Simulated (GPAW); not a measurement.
## Core-hole calculation of the Cl K edge in CsCdCl3 (Pm-3m)

Aim: the near-edge shape at the Cl K edge of CsCdCl3 (Pm-3m), and what the core hole does to it.

Main program and level: GPAW 26.7.0; X-ray absorption from dipole matrix elements to empty bands, plane-wave PAW LDA.

The database entry behind the starting cell is an old determination (1928), so it need not match the best structure at ambient conditions.

## (1) Set-up

Symmetry: Pm-3m, No. 221, cubic system. Conventional cell: a = 5.200 Å, b = 5.200 Å, c = 5.200 Å, α = 90.00°, β = 90.00°, γ = 90.00°. Nearest to Cs lie 12 Cl at 3.68 Å. Nearest to Cd lie 6 Cl at 2.60 Å. Nearest to Cl lie 2 Cd at 2.60 Å and 4 Cs at 3.68 Å. Farther neighbours and most contacts between anions are not listed.

As a file:

```xyz
5
Lattice="5.2000 0.0000 0.0000 0.0000 5.2000 0.0000 0.0000 0.0000 5.2000" Properties=species:S:1:pos:R:3 pbc="T T T"
Cs    0.0000    0.0000    0.0000
Cd    2.6000    2.6000    2.6000
Cl    2.6000    2.6000    0.0000
Cl    2.6000    0.0000    2.6000
Cl    0.0000    2.6000    2.6000
```

## (2) The field without a hole

A plain self-consistent run shows whether there is a gap, which decides the set-up of the core-hole run.

The input, scf.py:

```python
import numpy as np
from ase import Atoms
from ase.parallel import parprint, paropen
from gpaw import GPAW, PW, FermiDirac, Mixer, MixerDif, setup_paths
from gpaw.test import gen
setup_paths.insert(0, '.')
gen('Cl', name='nch1s', xcname='LDA', corehole=(1, 0, 0), write_xml=True)
from gpaw.mpi import world
world.barrier()

atoms = Atoms('CsCdCl3',
    cell=[[5.2, 0, 0],
     [0, 5.2, 0],
     [0, 0, 5.2]],
    scaled_positions=[[0, 0, 0],
     [0.5, 0.5, 0.5],
     [0.5, 0.5, 0],
     [0.5, 0, 0.5],
     [0, 0.5, 0.5]],
    pbc=True)
atoms.calc = calc = GPAW(legacy_gpaw=True, mode=PW(430, force_complex_dtype=True), xc='LDA', setups={2: 'nch1s'},
    kpts={'size': (5, 5, 5), 'gamma': True}, occupations=FermiDirac(0.05),
    charge=0, mixer=Mixer(0.1, 5, 50), maxiter=150,
    convergence={'density': 0.0001, 'eigenstates': 1e-6}, txt='scf.txt')
energy = atoms.get_potential_energy() + calc.get_reference_energy()
ef = calc.get_fermi_level()
out = dict(energy=energy, fermi=ef, forces=atoms.get_forces().tolist())
parprint(f'all-electron energy {energy:.4f} eV, Fermi level {ef:.4f} eV')
ev = np.array([[calc.get_eigenvalues(k, s) for k in range(len(calc.get_ibz_k_points()))] for s in range(calc.get_number_of_spins())])
out['homo'], out['lumo'], out['counts'] = ev[ev < ef].max(), ev[ev > ef].min(), sorted(set((ev < ef).sum((0, 2)).tolist()))
out['filled'] = (ev[:, 0] < ef).sum(1).tolist()
import json
with paropen('out.json', 'w') as f:
    json.dump(out, f)
```

Run with:

```console
OMP_NUM_THREADS=1 mpirun -n 4 gpaw python scf.py
```

Numbers of over 12 decimals in the logs are rounded to 6 here.

What it wrote:

```text
Input parameters:
  convergence: {density: 0.0001,
                eigenstates: 1e-06}
  kpts: {gamma: True,
         size: (5, 5, 5)}
  maxiter: 150
  mixer: {backend: pulay,
          beta: 0.1,
          method: separate,
          nmaxold: 5,
          weight: 50}
  mode: {ecut: 430.0,
         force_complex_dtype: True,
         name: pw}
  occupations: {fixmagmom: False,
                name: fermi-dirac,
                width: 0.05}
  setups: {2: nch1s}

Initialize ...

[... PAW data sets ...]

Reference energy: -401227.620821  # eV

Spin-paired calculation

[... convergence settings ...]
Symmetries present (total): 16
  [... symmetry matrices ...]

125 k-points: 5 x 5 x 5 Monkhorst-Pack grid
18 k-points in the irreducible part of the Brillouin zone
       k-points in crystal coordinates                weights
   0:     0.00000000    0.00000000    0.00000000          1/125
   1:     0.00000000    0.00000000    0.20000000          2/125
   2:     0.00000000    0.00000000    0.40000000          2/125
   3:     0.20000000    0.00000000    0.00000000          4/125
   4:     0.20000000    0.00000000    0.20000000          8/125
   5:     0.20000000    0.00000000    0.40000000          8/125
   6:     0.20000000    0.20000000    0.00000000          4/125
   7:     0.20000000    0.20000000    0.20000000          8/125
   8:     0.20000000    0.20000000    0.40000000          8/125
   9:     0.40000000    0.00000000    0.00000000          4/125
          ...
  17:     0.40000000    0.40000000    0.40000000          8/125

Wave functions: Plane wave expansion
  Cutoff energy: 430.000 eV
  Number of coefficients (min, max): 2834, 2897
  Pulay-stress correction: 0.000000 eV/Ang^3 (de/decut=0.000000)
  Using FFTW library
  Wavefunction extrapolation:
    Improved wavefunction reuse through dual PAW basis

Occupation numbers: Fermi-Dirac:
  width: 0.0500  # eV

Eigensolver
   Davidson(niter=2)

Densities:
  Coarse grid: 25*25*25 grid
  Fine grid: 50*50*50 grid
  Total Charge: 0.000000

Density mixing:
  Method: separate
  Backend: pulay
  Linear mixing parameter: 0.1
  old densities: 5
  Width of damping distribution: 1.1
  Damping of long wavelength oscillations: 50

[... Hamiltonian set-up ...]
Number of atoms: 5
Number of atomic orbitals: 26
Number of bands in calculation: 26
Number of valence electrons: 42
Bands to converge: occupied

... initialized

Initializing position-dependent things.

Density initialized from atomic densities
Creating initial wave functions:
  26 bands from LCAO basis set

Positions:
   0 Cs     0.000000    0.000000    0.000000    ( 0.0000,  0.0000,  0.0000)
   1 Cd     2.600000    2.600000    2.600000    ( 0.0000,  0.0000,  0.0000)
   2 Cl     2.600000    2.600000    0.000000    ( 0.0000,  0.0000,  0.0000)
   3 Cl     2.600000    0.000000    2.600000    ( 0.0000,  0.0000,  0.0000)
   4 Cl     0.000000    2.600000    2.600000    ( 0.0000,  0.0000,  0.0000)

Unit cell:
           periodic     x           y           z      points  spacing
  1. axis:    yes    5.200000    0.000000    0.000000    25     0.2080
  2. axis:    yes    0.000000    5.200000    0.000000    25     0.2080
  3. axis:    yes    0.000000    0.000000    5.200000    25     0.2080

  Lengths:   5.200000   5.200000   5.200000
  Angles:   90.000000  90.000000  90.000000

Effective grid spacing dv^(1/3) = 0.2080

iter:   1   -17.719523
iter:   2   -17.423569   -1.52  -1.26
iter:   3   -16.897708   -1.29  -1.34
iter:   4   -16.882924   -2.12  -1.65
iter:   5   -16.855383   -2.75  -1.81
iter:   6   -16.851938   -3.56  -2.51
iter:   7   -16.852108c  -4.08  -2.65
iter:   8   -16.851489c  -4.09  -2.87
iter:   9   -16.851336c  -5.25  -3.13
iter:  10   -16.851341c  -6.44c -3.43
iter:  11   -16.851337c  -6.39c -3.40
iter:  12   -16.851346c  -6.11c -3.46
iter:  13   -16.851318c  -5.58  -3.57
iter:  14   -16.851318c  -7.01c -4.03c

Converged after 14 iterations.

Dipole moment: (0.000000, -0.000000, -0.000000) |e|*Ang

Energy contributions relative to reference atoms: (reference = -401227.620821)

Kinetic:        +24.268184
Potential:      -22.096534
External:        +0.000000
XC:             -19.016518
Entropy (-ST):   -0.000000
Local:           -0.006450
SIC:             +0.000000
--------------------------
Free energy:    -16.851318
Extrapolated:   -16.851318

Showing only first 2 kpts
 Kpt  Band  Eigenvalues  Occupancy
  0    19      1.42935    2.00000
  0    20      1.42935    2.00000
  0    21      3.52788    0.00000
  0    22      7.58411    0.00000

  1    19      1.36538    2.00000
  1    20      1.36538    2.00000
  1    21      4.34642    0.00000
  1    22      8.05376    0.00000

Fermi level: 2.78974

Gap: 1.664 eV
Transition (v -> c):
  (s=0, k=11, n=20, [0.40, 0.00, 0.40]) -> (s=0, k=0, n=21, [0.00, 0.00, 0.00])
Direct/indirect transitions are different
Direct gap: 2.099 eV
Transition at: (s=0, k=0, n=20, [0.00, 0.00, 0.00])

Forces in eV/Ang:
  0 Cs    0.00000    0.00000    0.00000
  1 Cd    0.00000    0.00000    0.00000
  2 Cl    0.00000    0.00000    0.00000
  3 Cl    0.00000    0.00000    0.00000
  4 Cl    0.00000    0.00000    0.00000
Scalar-relativistic atomic LDA calculation for Cl (Chlorine, Z=17)
Core hole in 1s state (1s occupation: 2.0)
450 radial gridpoints.
|------------------------------------------------|
|------------------------------------------------|
[... the atom generator's iteration count ...]

Energy contributions:
-------------------------
Kinetic:     +461.711596
XC:           -26.712365
Potential:   -895.068763
-------------------------
Total:       -460.069532

state      eigenvalue         ekin         rmax
-----------------------------------------------
1s^2.0 :  -100.742161   137.761138        0.060
2s^2.0 :    -9.249220    21.499282        0.363
2p^6.0 :    -7.042117    20.643037        0.301
3s^2.0 :    -0.760282     3.449200        1.278
3p^5.0 :    -0.319739     2.486826        1.424
-----------------------------------------------
(units: Bohr and Hartree)

Generating PAW setup
Kinetic energy of the core from tauc = 443.785911
Cutoffs:
rc(s)=1.500
rc(p)=1.500
rc(d)=1.500
rc(vbar)=1.350
rc(comp)=1.500
rc(nct)=1.500

Kinetic energy of the core states: 442.379064
Charge: 0.0
Core electrons: 10.0
Valence electrons: 7.0
Pseudo-core charge: 0.174518
Shape function alpha=4.444
Pseudo-electron charge 7.502891
state    eigenvalue         norm
--------------------------------
3s(2) :    -0.760282     1.143215
*s    :     0.239718
3p(5) :    -0.319739     1.008389
*p    :     0.680261
*d    :     0.000000
--------------------------------

Diagonalizing with gridspacing h=0.050

state   all-electron     PAW
-------------------------------
3s:      -0.760282    -0.760987
3p:      -0.319739    -0.320416
*d:                    0.046341
*f:                    0.076040
-------------------------------
all-electron energy -401244.4721 eV, Fermi level 2.7897 eV
```

It took 8.2 s on 4 MPI ranks of Intel Xeon Platinum 8375C at 2.90GHz (Ice Lake), shared host; peak memory 0.2 GiB.

The mesh shows a gap of 1.66 eV, so the hole is first treated in a charged cell, without the excited electron.

## (3) Spectrum without a core hole, Cl atom 3

Without a hole the spectrum is the empty density of states of the right symmetry on the absorber, weighted by matrix elements. It needs only the small cell and serves as the baseline. The data set with a hole of occupation 0 only carries the core orbital.

The absorber has 2 Cd at 2.60 Å (linear, site symmetry 4/mmm).

The input, xas.py:

```python
import numpy as np
from ase import Atoms
from ase.parallel import parprint, paropen
from gpaw import GPAW, PW, FermiDirac, Mixer, MixerDif, setup_paths
from gpaw.test import gen
setup_paths.insert(0, '.')
gen('Cl', name='nch1s', xcname='LDA', corehole=(1, 0, 0), write_xml=True)
from gpaw.mpi import world
world.barrier()

atoms = Atoms('CsCdCl3',
    cell=[[5.2, 0, 0],
     [0, 5.2, 0],
     [0, 0, 5.2]],
    scaled_positions=[[0, 0, 0],
     [0.5, 0.5, 0.5],
     [0.5, 0.5, 0],
     [0.5, 0, 0.5],
     [0, 0.5, 0.5]],
    pbc=True)
atoms.calc = calc = GPAW(legacy_gpaw=True, mode=PW(430, force_complex_dtype=True), xc='LDA', setups={2: 'nch1s'},
    kpts={'size': (5, 5, 5), 'gamma': True}, occupations=FermiDirac(0.02),
    charge=0, mixer=Mixer(0.1, 5, 50), maxiter=150,
    convergence={'density': 0.0001, 'eigenstates': 1e-6}, txt='scf.txt')
energy = atoms.get_potential_energy() + calc.get_reference_energy()
ef = calc.get_fermi_level()
out = dict(energy=energy, fermi=ef, forces=atoms.get_forces().tolist())
parprint(f'all-electron energy {energy:.4f} eV, Fermi level {ef:.4f} eV')
ev = np.array([[calc.get_eigenvalues(k, s) for k in range(len(calc.get_ibz_k_points()))] for s in range(calc.get_number_of_spins())])
out['homo'], out['lumo'], out['counts'] = ev[ev < ef].max(), ev[ev > ef].min(), sorted(set((ev < ef).sum((0, 2)).tolist()))
out['filled'] = (ev[:, 0] < ef).sum(1).tolist()

from ase.units import Ha
from gpaw.xas import dipole_matrix_elements
nb = int(calc.get_number_of_electrons() / 2) + 87
top, nb = nb, nb + 8 + nb // 12
nscf = calc.fixed_density(kpts={'size': (4, 4, 4), 'gamma': True}, nbands=nb,
    convergence={'bands': top, 'eigenstates': 5e-3}, maxiter=60, txt='nscf.txt')
cell = atoms.cell.array
ops = [cell.T @ U.T @ np.linalg.inv(cell.T) for U in nscf.wfs.kd.symmetry.op_scc]
filled = [21]  # bands filled in the ground state, by spin
E = np.arange(-25, 34, 0.1)
fwhm = np.interp(E, [4, 25], [0.9, 3.5])
Y, X, zero, highest = 0, 0, 1e9, 1e9
for spin in range(nscf.get_number_of_spins()):
    wfs = nscf.wfs
    mine = wfs.bd.get_slice()  # this rank's bands
    A = dipole_matrix_elements(wfs.setups[2])
    eps = np.zeros((wfs.kd.nibzkpts, nb))
    d = np.zeros((3, A.shape[1], wfs.kd.nibzkpts, nb), complex)
    for kpt in wfs.kpt_u:
        if kpt.s == spin and 2 in kpt.P_ani:
            eps[kpt.k, mine] = kpt.eps_n * Ha
            d[:, :, kpt.k, mine] = (kpt.weight * wfs.nspins / 2) ** 0.5 * np.inner(A, kpt.P_ani[2])
    world.sum(eps)
    world.sum(d)
    T = np.einsum('amkn,bmkn->abkn', d, d.conj()).real
    T = sum(np.einsum('ai,ijkn,bj->abkn', R, T, R) for R in ops) / len(ops)
    empty = np.ones_like(eps, bool) & (np.arange(nb) >= filled[spin])
    zero, highest = min(zero, eps[empty].min()), min(highest, eps[:, top - 1].min())
    lines = [(eps, T, empty)] if spin == 0 else lines + [(eps, T, empty)]
for eps, T, empty in lines:
    f = np.einsum('aakn->akn', T).reshape(3, -1)
    x = eps.ravel() - zero
    w = np.interp(x, E, fwhm) / 2.35482
    g = np.exp(-0.5 * ((E[:, None] - x) / w) ** 2) / (w * (2 * np.pi) ** 0.5)
    Y = Y + (f * empty.ravel()) @ g.T
    X = X + (f * ~empty.ravel()) @ g.T
out.update(E=E.round(2).tolist(), xas=Y.tolist(), xes=X.tolist(), zero=zero, valid=highest - zero, nk=len(eps), nb=nb)
for i in range(0, len(E), 10):
    parprint(f'{E[i]:7.2f}', *(f'{v:10.3e}' for v in Y[:, i]))
import json
with paropen('out.json', 'w') as f:
    json.dump(out, f)
```

Run with:

```console
OMP_NUM_THREADS=1 mpirun -n 4 gpaw python xas.py
```

What it wrote:

```text
Input parameters:
  convergence: {density: 0.0001,
                eigenstates: 1e-06}
  kpts: {gamma: True,
         size: (5, 5, 5)}
  maxiter: 150
  mixer: {backend: pulay,
          beta: 0.1,
          method: separate,
          nmaxold: 5,
          weight: 50}
  mode: {ecut: 430.0,
         force_complex_dtype: True,
         name: pw}
  occupations: {fixmagmom: False,
                name: fermi-dirac,
[...]
*p    :     0.680261
*d    :     0.000000
--------------------------------

Diagonalizing with gridspacing h=0.050

state   all-electron     PAW
-------------------------------
3s:      -0.760282    -0.760987
3p:      -0.319739    -0.320416
*d:                    0.046341
*f:                    0.076040
-------------------------------
all-electron energy -401244.4721 eV, Fermi level 3.1120 eV
[...]
32.00  2.520e-06  2.520e-06  3.383e-06
  33.00  2.656e-06  2.656e-06  3.276e-06
[key lines of the parts left out:]
Converged after 14 iterations.
Dipole moment: (0.000000, 0.000000, 0.000000) |e|*Ang
Free energy:    -16.851318
Fermi level: 3.11200
```

It took 23 s on 4 MPI ranks; peak memory 0.27 GiB; 91 s of CPU time.

The Cl K spectrum, Cl atom 3, no core hole (energy from the lowest empty level; intensity scaled to a mean of 1 over the first 20 eV):

```csv
E (eV),intensity
-2.0,0.00
-1.5,0.00
-1.0,0.00
-0.5,0.00
0.0,0.00
0.5,0.02
1.0,0.12
1.5,0.25
2.0,0.39
2.5,0.42
3.0,0.66
3.5,0.77
4.0,0.43
4.5,0.53
5.0,0.75
5.5,1.14
6.0,1.55
6.5,1.93
7.0,2.25
7.5,2.34
8.0,2.05
8.5,1.74
9.0,1.72
9.5,1.74
10.0,1.47
10.5,1.04
11.0,0.74
11.5,0.64
12.0,0.64
12.5,0.67
13.0,0.71
13.5,0.74
14.0,0.76
14.5,0.74
15.0,0.71
15.5,0.72
16.0,0.78
16.5,0.89
17.0,1.01
17.5,1.13
18.0,1.23
18.5,1.30
19.0,1.31
19.5,1.28
20.0,1.22
20.5,1.14
21.0,1.07
21.5,1.03
22.0,1.01
22.5,1.03
23.0,1.05
23.5,1.07
24.0,1.08
24.5,1.07
25.0,1.06
25.5,1.06
26.0,1.06
26.5,1.06
27.0,1.06
27.5,1.05
28.0,1.04
28.5,1.04
29.0,1.05
29.5,1.09
30.0,1.15
30.5,1.23
31.0,1.32
31.5,1.41
32.0,1.47
```

Main maxima below 24 eV (height): 3.3 eV (0.81), 7.4 eV (2.35), 9.3 eV (1.76), 13.9 eV (0.76) and 18.9 eV (1.32). A K edge sees empty p states on the absorber.

The same matrix elements for filled bands give the Cl K emission of Cl atom 3 (ground-state approximation; energy from the lowest empty level, largest value 1):

```csv
E (eV),emission
-24.00,0.00
-23.25,0.00
-22.50,0.00
-21.75,0.00
-21.00,0.00
-20.25,0.00
-19.50,0.00
-18.75,0.00
-18.00,0.00
-17.25,0.00
-16.50,0.00
-15.75,0.00
-15.00,0.00
-14.25,0.00
-13.50,0.00
-12.75,0.00
-12.00,0.00
-11.25,0.00
-10.50,0.00
-9.75,0.00
-9.00,0.01
-8.25,0.04
-7.50,0.01
-6.75,0.01
-6.00,0.05
-5.25,0.07
-4.50,0.15
-3.75,0.18
-3.00,0.71
-2.25,0.97
-1.50,0.30
-0.75,0.01
0.00,0.00
0.75,0.00
1.50,0.00
2.25,0.00
3.00,0.00
```

Emission maxima: -2.4 eV (1.00).

## (4) Supercell without a hole, the energy reference

The photon energy needs a difference of total energies, so the cell and mesh of the coming hole run are first run without a hole.

scf.py, as its differences from that of step 2:

```diff
@@ -10,14 +10,19 @@
 
-atoms = Atoms('CsCdCl3',
-    cell=[[5.2, 0, 0],
-     [0, 5.2, 0],
-     [0, 0, 5.2]],
+atoms = Atoms('Cs2Cd2Cl6',
+    cell=[[5.2, 0, 5.2],
+     [0, 5.2, 5.2],
+     [-5.2, 0, 5.2]],
     scaled_positions=[[0, 0, 0],
-     [0.5, 0.5, 0.5],
+     [0.5, 0, 0.5],
+     [0.25, 0.5, 0.75],
+     [0.75, 0.5, 0.25],
+     [0, 0.5, 0.5],
      [0.5, 0.5, 0],
-     [0.5, 0, 0.5],
-     [0, 0.5, 0.5]],
+     [0.5, 0, 0],
+     [0, 0, 0.5],
+     [0, 0.5, 0],
+     [0.5, 0.5, 0.5]],
     pbc=True)
-atoms.calc = calc = GPAW(legacy_gpaw=True, mode=PW(430, force_complex_dtype=True), xc='LDA', setups={2: 'nch1s'},
-    kpts={'size': (5, 5, 5), 'gamma': True}, occupations=FermiDirac(0.05),
+atoms.calc = calc = GPAW(legacy_gpaw=True, mode=PW(430, force_complex_dtype=True), xc='LDA', setups={4: 'nch1s'},
+    kpts={'size': (3, 3, 3), 'gamma': True}, occupations=FermiDirac(0.02),
     charge=0, mixer=Mixer(0.1, 5, 50), maxiter=150,
```

Run with:

```console
OMP_NUM_THREADS=1 mpirun -n 4 gpaw python scf.py
```

What it wrote:

```text
Input parameters:
  convergence: {density: 0.0001,
                eigenstates: 1e-06}
  kpts: {gamma: True,
         size: (3, 3, 3)}
  maxiter: 150
  mixer: {backend: pulay,
          beta: 0.1,
          method: separate,
          nmaxold: 5,
          weight: 50}
  mode: {ecut: 430.0,
         force_complex_dtype: True,
         name: pw}
  occupations: {fixmagmom: False,
                name: fermi-dirac,
[...]
3s(2) :    -0.760282     1.143215
*s    :     0.239718
3p(5) :    -0.319739     1.008389
*p    :     0.680261
*d    :     0.000000
--------------------------------

Diagonalizing with gridspacing h=0.050

state   all-electron     PAW
-------------------------------
3s:      -0.760282    -0.760987
3p:      -0.319739    -0.320416
*d:                    0.046341
*f:                    0.076040
-------------------------------
all-electron energy -802488.9397 eV, Fermi level 3.0866 eV
[key lines of the parts left out:]
Converged after 15 iterations.
Dipole moment: (0.000000, -0.000000, -0.000000) |e|*Ang
Free energy:    -33.698108
Fermi level: 3.08663
```

The job ended after 20 s (4 MPI ranks; peak memory 0.27 GiB).

Reference energy: -802488.940 eV with the cores included.

[end of part 1 of 2]

[Banner, clock and machine lines of the logs are left out without a mark of their own.]

[Logs are printed without paths, hosts, clocks, repeated set-up lines and the standing remarks that a program may print on its own settings, such as how far it seeks lower states.]

[Hosts, paths, dates, database ids (printed as entryN), source tags and the programs' standing remarks are cut or masked in the printed files.]

[Lists of maxima count a maximum above −3 eV only where it reaches 4 % of the highest in the window and stands out from its surroundings by 2 % of it (1.5 % where it reaches 55 %); shoulders and weaker maxima are passed over, and of the rest the first, up to two pre-edge ones and the few strongest are named.]
